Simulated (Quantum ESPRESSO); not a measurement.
# C₁₁, C₁₂ and the critical thickness of zinc-blende GaN from (001) layers under biaxial strain

Zinc-blende GaN is grown as (001) layers on cubic substrates that rarely fit it. I want C₁₁ and C₁₂ from computed layers strained in that plane. I also want to know whether these two constants predict what the crystal does under other loads, and how thick a mismatched layer can grow before misfit dislocations pay.

## Hooke's law for a layer

In the cube axes, without shear strain, C₄₄ drops out and

σ₁ = C₁₁ε₁ + C₁₂(ε₂ + ε₃),

with the other two stresses following by permutation. The substrate imposes ε₁ = ε₂ = ε∥. Nothing presses on the surface, so

σ₃ = C₁₁ε⊥ + 2C₁₂ε∥ = 0

D₀₀₁ = −ε⊥/ε∥ = 2C₁₂/C₁₁.

Putting ε⊥ = −D₀₀₁ε∥ into the in-plane stress gives the biaxial modulus:

M₀₀₁ = σ∥/ε∥ = C₁₁ + C₁₂ − 2C₁₂²/C₁₁.

With C₁₂ = D₀₀₁C₁₁/2 this becomes

M₀₀₁ = C₁₁(1 + D₀₀₁/2 − D₀₀₁²/2),

so two slopes fix two constants.

## Slopes and constants

| quantity | symbol | value | unit | origin |
| --- | --- | --- | --- | --- |
| cubic lattice constant, relaxed with PBEsol | a_0 | 4.4996 | Å | computed [1] |
| misfit to the substrate | f | 1.3 | % | chosen condition |

[1] Computed: Quantum ESPRESSO 7.5, plane waves, PseudoDojo 0.4.1 norm-conserving potentials, PBEsol.

Series under biaxial strain in the (001) plane: imposed strain ε, free strain ε′ (along the normal) and mean in-plane stress σ (tension positive), both from their values at ε = 0 (computed: Quantum ESPRESSO 7.5, plane waves, PseudoDojo 0.4.1 norm-conserving potentials, PBEsol, atoms relaxed at each strain):

| ε (%) | ε′ (%) | σ (GPa) | ε² | ε·ε′ | ε·σ |
| --- | --- | --- | --- | --- | --- |
| −1.0 | 1.071 | −2.671 | 1.00 | −1.071 | 2.671 |
| 1.0 | −1.105 | 2.477 | 1.00 | −1.105 | 2.477 |
| sum |  |  | 2.00 | −2.176 | 5.148 |

Compression is visibly stiffer than tension, so I don't trust either row alone. Minimising Σ(σ − Mε)² gives M = Σεσ/Σε². A quadratic term in the stress, which comes from the third-order elastic constants, adds Σε³ to the numerator, and that vanishes for equal strains of both signs. The same holds for D.

D₀₀₁ = −Σεε′/Σε² = 2.176/2.00 = 1.088

The strains are in per cent, hence a factor of 100 in the modulus:

M₀₀₁ = 100 × 5.148/2.00 = 257.4 GPa

C₁₁ = 257.4/(1 + 1.088/2 − 1.088²/2) = 270.3 GPa

C₁₂ = 1.088 × 270.3/2 = 147.0 GPa

A layer that kept its volume would have D = 2. This one is well short of that, as C₁₂ < C₁₁ requires.

## Uniaxial stress and pressure

For a pull along [001] the sides are free. With ε along the axis and ε′ across it,

C₁₁ε′ + C₁₂(ε′ + ε) = 0

ν = −ε′/ε = C₁₂/(C₁₁ + C₁₂) = 147.0/(270.3 + 147.0) = 0.352.

The axial stress is C₁₁ε + 2C₁₂ε′, so

E₀₀₁ = C₁₁ − 2C₁₂²/(C₁₁ + C₁₂) = (C₁₁ − C₁₂)(C₁₁ + 2C₁₂)/(C₁₁ + C₁₂).

Under pressure all three strains are equal. Each stress is (C₁₁ + 2C₁₂)ε and the volume changes by 3ε, so this sum is 3B:

3B = 270.3 + 2 × 147.0 = 564.3 GPa

E₀₀₁ = (270.3 − 147.0) × 564.3/(270.3 + 147.0) = 166.7 GPa

B = 564.3/3 = 188.1 GPa

## When dislocations pay

A coherent layer carries the whole misfit f as strain. Its stress has the magnitude

σ = M₀₀₁f = 257.4 × 1.300/100 = 3.35 GPa.

This is the linear value. Judging by the two rows above, the real stress is about 5 % higher in compression and as much lower in tension.

For the thickness I use the balance of Matthews and Blakeslee, with an isotropic medium and the same constants in layer and substrate. When a threading dislocation glides forward by unit length, it leaves unit length of misfit dislocation at the interface. The layer, of height h, is then displaced by the in-plane edge part of the Burgers vector, b cos λ. The driving force is therefore

F = [2G(1 + ν)/(1 − ν)] f b h cos λ,

where the bracket is the isotropic biaxial modulus E/(1 − ν).

The cost is the energy of the new line. I cut the crystal from a core radius r₀ out to h, where the free surface ends the field, and slip the faces. The screw part b cos α meets the stress Gb cos α/(2πr). The edge part b sin α meets Gb sin α/[2π(1 − ν)r]. The stress builds up in proportion to the slip, which gives a factor ½:

W = ½ ∫ (Gb²/2πr)[cos²α + sin²α/(1 − ν)] dr

W = Gb²(1 − ν cos²α)/[4π(1 − ν)] × ln(h/r₀).

The core energy is not elastic. The usual choice r₀ = b/e accounts for it and turns the logarithm into ln(h/b) + 1. Setting F = W, G cancels:

h_c = b(1 − ν cos²α)/[8πf(1 + ν) cos λ] × [ln(h_c/b) + 1].

For 60° dislocations α = λ = 60°, so cos²α = 1/4 and cos λ = 1/2. The Burgers vector is a/2⟨110⟩:

b = a₀/√2 = 4.4996/√2 = 3.182 Å

The prefactor of the bracket is

A = b(1 − ν/4)/[4πf(1 + ν)]

A = 3.182 × (1 − 0.352/4)/[4π × 0.01300 × (1 + 0.352)] = 13.14 Å.

The unknown sits on both sides, so I start at h = 5A and put each h into A[ln(h/b) + 1] to get the next. Starting high avoids a second root below one Burgers vector, which has no meaning.

Iteration h → A[ln(h/b) + 1], from h = 5A (arithmetic):

| step | h (Å) |
| --- | --- |
| 0 | 65.70 |
| 1 | 52.92 |
| 2 | 50.08 |
| 3 | 49.36 |
| 5 | 49.11 |

Carried on until it stands still, the iteration gives h_c = 4.91 nm, about eleven cubic cells.

## How D enters C₁₁

Differentiating ln C₁₁ = ln M − ln(1 + D/2 − D²/2) at fixed M gives

∂ ln C₁₁/∂ ln D = D(D − ½)/(1 + D/2 − D²/2)

= 1.088 × (1.088 − 0.5)/(1 + 1.088/2 − 1.088²/2) = 0.67.

## Direct runs under the other loads

The predictions can be held against separate PBEsol runs in which the crystal was actually pulled or compressed.

Series under uniaxial stress along [001]: imposed strain ε, free strain ε′ (across the axis) and axial stress σ (tension positive), both from their values at ε = 0 (computed: Quantum ESPRESSO 7.5, plane waves, PseudoDojo 0.4.1 norm-conserving potentials, PBEsol, atoms relaxed at each strain):

| ε (%) | ε′ (%) | σ (GPa) | ε² | ε·ε′ | ε·σ |
| --- | --- | --- | --- | --- | --- |
| −1.0 | 0.356 | −1.624 | 1.00 | −0.356 | 1.624 |
| 1.0 | −0.349 | 1.706 | 1.00 | −0.349 | 1.706 |
| sum |  |  | 2.00 | −0.705 | 3.330 |

The slopes are taken as before: E₀₀₁ = 100 × 3.330/2.00 = 166.5 GPa, and ν = 0.705/2.00, which falls on the rounding edge of the third decimal.

Volume series: pressure either side of rest (computed: Quantum ESPRESSO 7.5, plane waves, PseudoDojo 0.4.1 norm-conserving potentials, PBEsol, atoms relaxed at each volume):

| V/V₀ | P (GPa) |
| --- | --- |
| 0.980 | 3.950 |
| 1.020 | −3.565 |

Here B = −ΔP/Δ ln V = (3.950 + 3.565)/ln(1.020/0.980) = 187.8 GPa.

| step | symbol | value | unit |
| --- | --- | --- | --- |
| ratio −ε⊥/ε∥ for (001) | D_001 | 1.088 | – |
| biaxial modulus for (001) | M_001 | 257.4 | GPa |
| C₁₁ | C_11 | 270.3 | GPa |
| C₁₂ | C_12 | 147.0 | GPa |
| C₁₁ + 2C₁₂, three times the bulk modulus | 3B | 564.3 | GPa |
| Young's modulus along [001] | E_001 | 166.7 | GPa |
| Poisson's ratio | ν | 0.352 | – |
| bulk modulus | B | 188.1 | GPa |
| stress in the layer | σ | 3.35 | GPa |
| Burgers vector a/2⟨110⟩ | b | 3.182 | Å |
| prefactor of the balance | A | 13.14 | Å |
| critical thickness | h_c | 4.91 | nm |
| change of C₁₁, in per cent, for one per cent in D at fixed M | ∂ln C_11/∂ln D | 0.67 | – |

| quantity | estimate | reference | unit | estimate less reference |
| --- | --- | --- | --- | --- |
| Young's modulus along [001] | 166.7 | 166.5 (a) | GPa | +0.20 (+0.1 %) |
| Poisson's ratio | 0.352 | 0.352 (a) | – | 0 (+0.0 %) |
| bulk modulus, against −ΔP/Δ ln V of the two volumes | 188.1 | 187.8 (b) | GPa | +0.30 (+0.2 %) |

(a) Full calculation: Quantum ESPRESSO 7.5, plane waves, PseudoDojo 0.4.1 norm-conserving potentials, PBEsol, atoms relaxed at each strain, slopes through the origin as in the table.

(b) Full calculation: Quantum ESPRESSO 7.5, plane waves, PseudoDojo 0.4.1 norm-conserving potentials, PBEsol, atoms relaxed at each volume.

The free edges were relaxed to about 0.01 GPa. Divided by C₁₁, that is a strain of some 0.004 %, or a few tenths of a per cent of D. I take this as the tolerance of the test, whatever the exact source of the differences. All three lie within it, so I call them agreement. It confirms the tensor algebra and the relaxations. It says nothing about PBEsol, which both sides share, and it does not test the critical thickness.

## What limits the answers

For the elastic constants the limiting input is D. One per cent in D moves C₁₁ by about 0.7 % and C₁₂ = DC₁₁/2 by about 1.7 %, both upwards; both constants are simply proportional to M.

For the thickness it is the misfit. Differentiating h = A[ln(h/b) + 1] gives

d ln h/d ln A = 1 + 1/ln(h/b) ≈ 1.4,

and A goes as 1/f, so near this point h_c falls roughly as f to the power −1.4. For a real substrate f is a small difference of two lattice constants: an error of 0.1 % in one of them shifts this f by about 8 % and h_c by about 10 %.

The cancelling of G hides a further error. The isotropic G that fits my E and ν is E/[2(1 + ν)] = (C₁₁ − C₁₂)/2. A real dislocation also strains the crystal through C₄₄, which in tetrahedral semiconductors is roughly twice as stiff. I therefore argue that the line tension is too low here and h_c too small, perhaps by half its value.

The balance also assumes a thick substrate and dislocations that glide freely. Layers grown cold stay coherent well beyond it, while cubic GaN can also relax through stacking faults, which it leaves out. I would take several nanometres as the scale at which relaxation begins to pay, not as the thickness at which a given layer will relax.

Wall times in the study that this comes from, which may hold more runs than are used here (Quantum ESPRESSO's pw.x, PBEsol, GaN, cutoff 1170.1 eV), all on 4 MPI ranks of Arm Neoverse V1, shared host:

| run | atoms | k-mesh | runs | wall time |
| --- | --- | --- | --- | --- |
| cell relaxation | 2 | 11×11×11 | 3 | 15 to 16 s each |
| cell relaxation and bands at fixed density | 4 | 9×9×6 | 14 | 61 s to 1.9 min each |
| relaxation of atoms and bands at fixed density | 2 | 11×11×11 | 7 | 8.9 to 11 s each |
